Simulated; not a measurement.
# From PBE to G0W0: SnTe (puckered), part 2 of 2

Wanted: the gap of SnTe (puckered) with a many-body correction, and the time that it takes.

PBE, then G0W0 on it, plane waves, PAW. Known limits of the many-body steps: finite bands, screening cutoff and k mesh; no spin-orbit coupling in G0W0; screening cutoff under 40 eV in some runs.

So far. Step 2 (Relaxing the structure): The program's warnings for this run: band table not solved further. Step 3 (Bands along the symmetry lines): Over mesh and path the gap is 0.848 eV, from k = (0.400, 0.000, 0.000) to k = (0.000, 0.400, 0.000). The least direct gap found is 0.854 eV, at k = (0.400, 0.000, 0.000). On the 4×4×1 mesh alone the same run gives 1.507 eV, so that mesh misses an edge of PBE: 1.507 − 0.848 = +0.659 eV.

## (4) The quasiparticle correction

G0W0 replaces the xc potential by a self-energy built once from the orbitals of the start. Levels are corrected in the window of bands that the input names, at points of the mesh.

This step: G0W0 on PBE, plane waves, PAW; PAW set soft_1.

input.yaml reads:

```yaml
crystal:
  lattice:
    - [4.6712448438, 0.0, 0.0]
    - [0.0, 4.5447962522, 0.0]
    - [0.0, 0.0, 29.4]
  atoms:
    - { symbol: Sn, position: [0.0811303308, 0.25, 0.4534961932] }
    - { symbol: Sn, position: [0.5811303308, 0.75, 0.5465038068] }
    - { symbol: Te, position: [0.5288696692, 0.75, 0.447203926] }
    - { symbol: Te, position: [0.0288696692, 0.25, 0.552796074] }
  periodic: [true, true, false]
kpoints:
  mp_grid: { grid: [4, 4, 1] }
hamiltonian:
  xc: pbe
  pseudopotentials: { kind: paw, paw: { folder: soft_1 } }
scf:
  occupations: { method: fixed }
  convergence: { dr2_threshold: 1.0e-10 }
gw:
  n_empty_bands: 830
  ecut_chi: 70.0
  qp_bands: [v2, c2]
  qp_kpoints: band_edges
  screening: { model: contour_deformation }
```

Launch:

```
$ dft run input.yaml --threads 3 --pin off --max-ram 92160MiB --backend cuda --events-out ev --progress --plain --runs-dir out --devices 1 --max-vram 13GiB
```

Numbers of over 12 decimals in the logs are rounded to 6 here.

The program printed:

```text
GPUs: using 1 of 1 available (devices: 1).
[...]
GPU FFT provider: cuFFT
GPU libraries: cuBLAS 13.8.2, cuFFT 12.4.0, cuSOLVER 12.3.4
Crystal: 4 atoms, lattice volume = 624.158 Å³
Basis set: ecut = 420 eV, 12183 PW (Γ)
Bands: 36, of which v1, the nominal top of the filled ones, is band 30 counted from 1 (29 counted from 0)
Symmetry: 4 space group operations
[...]
k-points: 9 of 16 (time reversal used)
[...]
GPU buffer pool allocated for 204800 grid points (all kernels)
[...]
SCF iter  11: F=-26009.612467 eV  HF=-26009.612467 eV  |F-HF|=9.82e-11  |Δ(HF+E_count)|=  7.28e-11  Δρ=2.51e-8  dr2=4.49e-12  ethr=1.00e-12  ⟨swp⟩=20.8  Hψ=1610  notcnv=0
SCF 1 converged in 11 iterations: F = -26009.612467 eV  dr2 = 4.49e-12
[...]
the band table was solved once the SCF had ended and its energy, with any forces and stress, was formed, with the checks that follow a solve (1829 applications of the Hamiltonian). They found nothing against the state; the energy, forces and stress were not computed again (output.eigenvalues in the input reference)
[...]
G₀W₀ screening: q 1/9
[... further progress lines ...]
SCF converged after 11 iterations
Free energy (F): -26009.612467 eV
[...]
Internal energy: -26009.612467 eV  (E = F + TS)
E sigma→0 (E₀):  -26009.612467 eV
Fermi energy:    -4.592206 eV
[...]
--- Band table (eV; the first three rows and the last of 9) ---
  k-point 0: bands = [... 26 lower, -7.0386, -5.9635, -5.9399, -5.1023, -2.8501, -1.5321 (-1.5321°), -0.9848 (-0.9848°), -0.6819 (-0.6819°), ... 2 higher]
  k-point 1: bands = [... 26 lower, -6.4544, -5.7469, -5.2800, -4.9969, -2.8428, -2.4214, -2.1943, -1.4360 (-1.4360°), ... 2 higher]
  k-point 2: bands = [... 26 lower, -5.7901, -5.7901, -4.7580, -4.7580, -3.0855, -3.0855, -2.9465, -2.9465, ... 2 higher]
  k-point 8: bands = [... 26 lower, -7.4439, -7.4439, -5.9875, -5.9875, -1.5827, -1.5827, -0.4034, -0.4034, ... 2 higher]
  ° read free of the cell's end (the report's vacuum.weakly_bound_levels)
--- G₀W₀: contour deformation, 6 samples at zero and on the imaginary axis and 1 off it, 16 q-points, 830 empty bands' worth ---
  eigenvalues of the whole cell's RPA ε∞ on this k-mesh (on a slab, of 1 + 4πα/V) = 1.1897, 5.8554, 6.1074; static W/v taken at q = 0 is 0.384839
  gw.qp_kpoints: band_edges: 6 of 9 stored k-points solved, in 1 pass; an edge of the gap read off the rows below is read off those points alone
    valence top: of the k-points left out ik 7 came nearest to being solved in a further pass, in band 29 (counted from 1, as in the quasiparticle table): it holds the edge there only if its correction is more favourable than any solved in that band by at least 1.165 eV; those differ by 0.121 eV
    conduction bottom: of the k-points left out ik 5 came nearest to being solved in a further pass, in band 32 (counted from 1, as in the quasiparticle table): it holds the edge there only if its correction is more favourable than any solved in that band by at least 1.105 eV; those differ by 0.146 eV
    ik  band        ε_KS         Σx   Σc(E_QP)       V_xc       Z   E_QP_lin       E_QP  E_QP is
     0    29     -5.9399   -14.9905     1.6629   -12.9538  0.6714    -6.3210    -6.3137  root
     0    30     -5.1023   -14.8911     1.3013   -13.2065  0.6909    -5.4931    -5.4854  root
     0    31     -2.8501    -6.1125    -3.2051    -9.4433  0.7139    -2.7237    -2.7244  root
     0    32     -1.5321    -5.8389    -3.6502    -9.5500  0.7127    -1.4712    -1.4711  root
     1    29     -5.2800   -14.6541     1.2350   -13.0306  0.6880    -5.6766    -5.6685  root
     1    30     -4.9969   -14.2522     0.6912   -13.2458  0.6962    -5.3165    -5.3119  root
     1    31     -2.8428    -5.9432    -3.2313    -9.3090  0.7158    -2.7075    -2.7083  root
     1    32     -2.4214    -8.3239    -3.3711   -11.9021  0.7032    -2.2123    -2.2143  root
     2    29     -4.7580   -13.4520     0.3667   -12.7732  0.7014    -5.0744    -5.0700  root
     2    30     -4.7580   -13.4520     0.3667   -12.7732  0.7014    -5.0744    -5.0700  root
     2    31     -3.0855    -8.8371    -2.9505   -11.9552  0.7093    -2.9167    -2.9179  root
     2    32     -3.0855    -8.8371    -2.9505   -11.9552  0.7093    -2.9167    -2.9179  root
     3    29     -5.3367   -14.6105     1.2284   -12.9969  0.6872    -5.7301    -5.7220  root
     3    30     -4.9097   -14.3203     0.6072   -13.4240  0.6973    -5.2025    -5.1987  root
     3    31     -2.8309    -5.9094    -3.2137    -9.2523  0.7161    -2.7009    -2.7017  root
     3    32     -2.3877    -8.4602    -3.3029   -11.9572  0.7029    -2.1919    -2.1937  root
     4    29     -5.4871   -13.6834     0.8641   -12.4650  0.6863    -5.8498    -5.8414  root
     4    30     -4.6303   -14.7894     0.7614   -13.7123  0.6982    -4.9505    -4.9460  root
     4    31     -3.0119    -8.0873    -3.2226   -11.5024  0.7073    -2.8177    -2.8193  root
     4    32     -2.5311    -6.2534    -3.2781    -9.6793  0.7092    -2.3823    -2.3833  root
     6    29     -4.5922   -13.3606     0.1553   -12.9374  0.7047    -4.8631    -4.8601  root
     6    30     -4.5922   -13.3606     0.1553   -12.9374  0.7047    -4.8631    -4.8601  root
     6    31     -3.0143    -9.4383    -2.8346   -12.4414  0.7079    -2.8446    -2.8458  root
     6    32     -3.0143    -9.4383    -2.8346   -12.4414  0.7079    -2.8446    -2.8458  root
```

The job ended after 39 s (1 × NVIDIA H100 80GB HBM3 (shared by 6 runs) with 3 threads of AMD EPYC 7R13 (Zen 3), shared host; peak memory 3.6 GiB).

Numbers from this step:

* bands summed: 860
* plane waves in the screening matrix: 809
* q-points in the mesh: 16
* G0W0 gap over the corrected points: 1.942 eV
* k of the valence top: -0.5, 0, 0
* k of the conduction bottom: 0, -0.5, 0
* starting gap on the mesh: 1.507 eV
* Z at the valence top: 0.7047
* Z at the conduction bottom: 0.7093
* least direct G0W0 gap over the corrected points: 2.014 eV

Over 6 of 9 irreducible mesh points the G0W0 gap is 1.942 eV, from k = (-0.500, 0.000, 0.000) to k = (0.000, -0.500, 0.000). The PBE gap of this run on the mesh is 1.507 eV. The two states that bound the G0W0 gap lie that far apart at the start, so the correction of the gap is 1.942 − 1.507 = +0.435 eV.

Labels follow the order of the start: v1 is the top filled band, c1 the lowest empty one; levels that stay degenerate share a row, the window can cut a multiplet, doubted levels are not marked in this list, bands outside the window were not corrected, and the list may be a part of the corrected levels. Levels before and after the correction, in eV, zero at the valence-band top of each column:

```csv
,conduction bottom,valence top
Kohn-Sham,1.51,0.00
G0W0,1.94,0.00
```

```csv
,level,occupation,energy (eV)
Kohn-Sham,(0 -0.5 0) v2-v1,2,-0.166
Kohn-Sham,(0 -0.5 0) c1-c2,0,1.507
Kohn-Sham,(-0.5 0 0) v2-v1,2,0.000
Kohn-Sham,(-0.5 0 0) c1-c2,0,1.578
G0W0,(0 -0.5 0) v2-v1,2,-0.210
G0W0,(0 -0.5 0) c1-c2,0,1.942
G0W0,(-0.5 0 0) v2-v1,2,0.000
G0W0,(-0.5 0 0) c1-c2,0,2.014
```

The parts of the quasiparticle energy for the two states that bound the G0W0 gap, in eV on the run's own scale (QP = start + Σx + Σc − Vxc, with Σc at the quasiparticle energy):

```csv
edge,k,band,start,Σx,Σc,Vxc,Z,QP
valence top,"(-0.500, 0.000, 0.000)",29,−4.592,−13.361,0.155,−12.937,0.705,−4.860
conduction bottom,"(0.000, -0.500, 0.000)",31,−3.086,−8.837,−2.950,−11.955,0.709,−2.918
```

## (5) Spin-orbit coupling

This run has two-component orbitals with spin-orbit coupling.

This step: DFT, PBE with spin-orbit coupling, plane waves, PAW; PAW set soft_1.

input.yaml reads:

```yaml
crystal:
  lattice:
    - [4.6712448438, 0.0, 0.0]
    - [0.0, 4.5447962522, 0.0]
    - [0.0, 0.0, 29.4]
  atoms:
    - { symbol: Sn, position: [0.0811303308, 0.25, 0.4534961932] }
    - { symbol: Sn, position: [0.5811303308, 0.75, 0.5465038068] }
    - { symbol: Te, position: [0.5288696692, 0.75, 0.447203926] }
    - { symbol: Te, position: [0.0288696692, 0.25, 0.552796074] }
  periodic: [true, true, false]
kpoints:
  mp_grid: { grid: [4, 4, 1] }
  band_path:
    path:
      - [0.0, 0.0, 0.0]
      - [0.5, 0.0, 0.0]
      - [0.5, 0.5, 0.0]
      - [0.0, 0.5, 0.0]
      - [0.4, 0.0, 0.0]
      - [0.0, 0.4, 0.0]
    npoints: 1
hamiltonian:
  xc: pbe
  pseudopotentials: { kind: paw_fr, paw: { folder: soft_1 } }
scf:
  occupations: { method: fermi_dirac, width: 0.02 }
  n_extra_bands: 10
magnetization:
  noncollinear: true
  spin_orbit: true
output:
  eigenvalues: true
  forces: true
  stress: true
```

The program printed:

```text
[...]
GPUs: using 1 of 1 available (devices: 1).
[...]
non-collinear run that drives no moment, with spin-orbit: no starting moment large enough to seed its density (crystal.atoms[].spin), no starting occupations that ask for one, no magnetisation constraint and no magnetic field, so the semilocal B_xc is pinned to zero
[...]
GPU FFT provider: cuFFT
GPU libraries: cuBLAS 13.8.2, cuFFT 12.4.0, cuSOLVER 12.3.4
Crystal: 4 atoms, lattice volume = 624.158 Å³
Basis set: ecut = 420 eV, 12183 PW (Γ), exchange–correlation on 64×64×400 points (8 copies of the dense FFT grid, shifted against one another)
Bands: 70, of which v1, the nominal top of the filled ones, is band 60 counted from 1 (59 counted from 0)
Symmetry: 4 space group operations + 4 with time reversal
[...]
k-points: 9 of 16 (time reversal used)
Projection manifold: j_resolved (fully-relativistic pseudo-atomic orbitals)
[...]
GPU buffer pool allocated for 204800 grid points (all kernels)
[...]
SCF iter   1: F=—  HF=-26019.487430 eV  |F-HF|=—  |Δ(HF+E_count)|=         —  Δρ=7.49e-3  dr2=7.63e-1  dr2_m=0.00e0 (ungated)  ethr=1.28e-3  |M|=0.00e0 ∫|m|=0.00e0 μB  |m|>n=0.0e0 m-floor=0.0e0 τ_xc=0.0e0  β_m=0.30  ⟨swp⟩=2.0  Hψ=4801  notcnv=0
[...]
spin=Noncollinear: Resta preconditioning applied to the charge; magnetization (m_x, m_y, m_z) channels mix plain (no charge-response kernel on spin).
SCF iter   2: F=—  HF=-26019.347114 eV  |F-HF|=—  |Δ(HF+E_count)|=   1.40e-1  Δρ=4.69e-3  dr2=2.13e-1  dr2_m=0.00e0 (ungated)  ethr=1.27e-3  |M|=0.00e0 ∫|m|=0.00e0 μB  |m|>n=0.0e0 m-floor=0.0e0 τ_xc=0.0e0  β_m=0.46  ⟨swp⟩=2.9  Hψ=993  notcnv=0  defer=2
[...]
SCF iter   8: F=-26019.312107 eV  HF=-26019.312107 eV  |F-HF|=1.32e-8  |Δ(HF+E_count)|=   1.27e-7  Δρ=3.29e-6  dr2=7.79e-8  dr2_m=0.00e0 (ungated)  ethr=1.67e-10  |M|=0.00e0 ∫|m|=0.00e0 μB  |m|>n=0.0e0 m-floor=0.0e0 τ_xc=0.0e0  ⟨swp⟩=18.8  Hψ=3813  notcnv=0
SCF 1 converged in 8 iterations: F = -26019.312107 eV  dr2 = 7.79e-8
[...]
SCF converged after 8 iterations
Magnetization: |M| = 0.0000 μB,  M = (+0.0000, +0.0000, +0.0000) μB
Absolute magnetization: 0.0000 μB (∫|m|)
  site 0: m = (+0.0000, +0.0000, +0.0000) μB, |m| = 0.0000 μB  (R = 1.21 Å)
  site 1: m = (+0.0000, +0.0000, +0.0000) μB, |m| = 0.0000 μB  (R = 1.21 Å)
  site 2: m = (+0.0000, +0.0000, +0.0000) μB, |m| = 0.0000 μB  (R = 1.21 Å)
  site 3: m = (+0.0000, +0.0000, +0.0000) μB, |m| = 0.0000 μB  (R = 1.21 Å)
Free energy (F): -26019.312107 eV
[...]
Internal energy: -26019.312107 eV  (E = F + TS)
E sigma→0 (E₀):  -26019.312107 eV
Fermi energy:    -3.886049 eV
[...]
--- Forces (eV/Å), atoms counted from 1 ---
  atom   1  Sn     0.02024881    -0.00000000     0.06551852
  atom   2  Sn     0.02024881    -0.00000000    -0.06551852
  atom   3  Te    -0.02025735     0.00000000     0.00971632
  atom   4  Te    -0.02025735     0.00000000    -0.00971632
  max |Σ_I F_I| component: 1.71e-5 eV/Å
--- 2D stress c σ (N/m, compression-positive) ---
       -0.231204      -0.000000       0.000000
       -0.000000      -0.083908      -0.000000
        0.000000       0.000000       0.000000
  P = ½ c Tr σ = -0.1576 N/m
--- Band table (eV; the first three rows and the last of 9) ---
  k-point 0: bands = [... 56 lower, -5.7055, -5.7055, -5.0119, -5.0119, -2.8724, -2.8724, -1.5386 (-1.5386°), -1.5386 (-1.5386°), ... 6 higher]
  k-point 1: bands = [... 56 lower, -5.2871, -5.1887, -4.9160, -4.8368, -2.9470, -2.9366, -2.4667, -2.3890, ... 6 higher]
  k-point 2: bands = [... 56 lower, -4.8270, -4.8270, -4.6547, -4.6547, -3.2211, -3.2211, -3.1084, -3.1084, ... 6 higher]
  k-point 8: bands = [... 56 lower, -6.0332, -6.0332, -5.9094, -5.9094, -1.6354, -1.6354, -1.5860, -1.5860, ... 6 higher]
  ° read free of the cell's end (the report's vacuum.weakly_bound_levels)
```

It took 19 s on 1 × NVIDIA H100 80GB HBM3 (shared by 6 runs) with 3 threads; peak memory 1.3 GiB; 24 s of CPU time.

Numbers from this step:

- gap: 0.7407 eV
- valence top at: k = (0.400, 0.000, 0.000)
- conduction bottom at: k = (0.000, 0.400, 0.000)
- least direct gap: 0.7644 eV
- cell height: 29.40 Å
- thickness between outer atoms: 3.104 Å
- ionisation potential (top face): 4.170 eV
- electron affinity (top face): 3.429 eV

Over mesh and listed points the gap is 0.741 eV, from k = (0.400, 0.000, 0.000) to k = (0.000, 0.400, 0.000). The least direct gap found is 0.764 eV, at k = (0.400, 0.000, 0.000). On the 4×4×1 mesh alone the same run gives 1.348 eV, so that mesh misses an edge of PBE+SOC: 1.348 − 0.741 = +0.607 eV. PBE+SOC against PBE: 0.741 − 0.848 = −0.107 eV, with the same mesh, set of files (read in its fully relativistic form for the spin-orbit run) and cutoff, and both edges at the same k points. The spin-orbit run sees mesh and listed points alone, so its gap is an upper bound: the coupling can move an edge off these points, the more so as this crystal has no centre of inversion, and the change over the zone, its sign included where it is small, is not known.

## (6) The runs together

Each gap is the least one over the points named; times are wall times on shared hosts, not benchmarks. A G0W0 time includes the run's own self-consistent start. Runs with listed points see these and the mesh alone, so an edge that moves elsewhere is missed. Rows marked * are further runs, not shown as steps, whose inputs differ from the G0W0 step on the same start in the columns given; solver thresholds can differ too.

```csv
level,mesh,"files, cutoff","bands summed, screening",points,gap (eV),valence top,conduction bottom,least direct gap (eV),time
PBE,4×4×1,"soft_1 PAW, 420 eV",-,mesh and path,0.848,"(0.400, 0.000, 0.000)","(0.000, 0.400, 0.000)",0.854,13 s
PBE+SOC,4×4×1,"soft_1 PAW, 420 eV",-,mesh and listed points,0.741,"(0.400, 0.000, 0.000)","(0.000, 0.400, 0.000)",0.764,19 s
G0W0@PBE*,4×4×1,"soft_1 PAW, 420 eV","361, 38 eV",6 of 9 irreducible mesh points,1.889,"(-0.500, 0.000, 0.000)","(0.000, -0.500, 0.000)",1.986,39 s
G0W0@PBE,4×4×1,"soft_1 PAW, 420 eV","860, 70 eV",6 of 9 irreducible mesh points,1.942,"(-0.500, 0.000, 0.000)","(0.000, -0.500, 0.000)",2.014,39 s
```

## (7) Outcome

| Quantity | Value |
| --- | --- |
| PBE gap over mesh and path | 0.848 eV, from k = (0.400, 0.000, 0.000) to k = (0.000, 0.400, 0.000) |
| G0W0@PBE gap over 6 of 9 irreducible mesh points | 1.942 eV, from k = (-0.500, 0.000, 0.000) to k = (0.000, -0.500, 0.000) |
| PBE+SOC gap over mesh and listed points | 0.741 eV |
| GW settings | 4×4×1 mesh, 830 empty bands, screening to 70 eV, PAW set soft_1 files |
| known limits | finite bands, screening cutoff and k mesh; no spin-orbit coupling in G0W0; screening cutoff under 40 eV in some runs |

**Reading.** Over 6 of 9 irreducible mesh points the G0W0 gap is 1.942 eV, from k = (-0.500, 0.000, 0.000) to k = (0.000, -0.500, 0.000). The PBE gap of this run on the mesh is 1.507 eV. The two states that bound the G0W0 gap lie that far apart at the start, so the correction of the gap is 1.942 − 1.507 = +0.435 eV. The valence state moves by −4.860 − (−4.592) = −0.268 eV and the conduction state by −2.918 − (−3.086) = +0.168 eV, on the run's own scale; with 361 bands the edge states move by +0.019 and +0.401 eV, so the split between the edges depends on the bands and cutoff. Over mesh and path, PBE puts the valence top at k = (0.400, 0.000, 0.000) and conduction bottom at k = (0.000, 0.400, 0.000), where no G0W0 correction was computed. The G0W0 gap over the whole zone is therefore not known from this run; at its settings it can only be equal to or under the 1.942 eV found, and no correction is carried over from another point. For the start itself the gap is 0.848 eV over mesh and path and 1.507 eV on the mesh of the G0W0 run. From 361 bands and 38 eV to 860 bands and 70 eV the gap moves by 1.942 − 1.889 = +0.053 eV; bands and screening cutoff rise together, so their parts are not told apart. Two runs can't test a law of convergence, so the limit is not known. PBE+SOC against PBE: 0.741 − 0.848 = −0.107 eV, with the same mesh, set of files (read in its fully relativistic form for the spin-orbit run) and cutoff, and both edges at the same k points. The spin-orbit run sees mesh and listed points alone, so its gap is an upper bound: the coupling can move an edge off these points, the more so as this crystal has no centre of inversion, and the change over the zone, its sign included where it is small, is not known. What spin-orbit coupling does to the G0W0 levels was not computed, so no sum with the G0W0 gap is formed. The G0W0 runs are scalar-relativistic. No pair of G0W0 runs that differ in the mesh alone is shown (4×4×1 is a supercell whose nearest images lie 18 Å apart), so the error from the mesh is not known here. G0W0 is shown with one set of atomic data (soft_1 PAW), so the error from the files is not known here. A screening cutoff under 40 eV is crude: G0W0@PBE with 361 bands at 38 eV.

[Paths, hosts, dates, memory and timing lines, banners, echoed tables and standing remarks are left out of the program output.]

[Logs are printed without paths, hosts, clocks, repeated set-up lines and the standing remarks that a program may print on its own settings, such as how far it seeks lower states.]

[Runs of the session that timed out or met a known fault of the program may be left out.]

[Cells called generated may have been cut or substituted from an entry of the Crystallography Open Database or the Materials Project.]

[Hosts, paths, dates, database ids (printed as entryN), source tags and the programs' standing remarks are cut or masked in the printed files.]
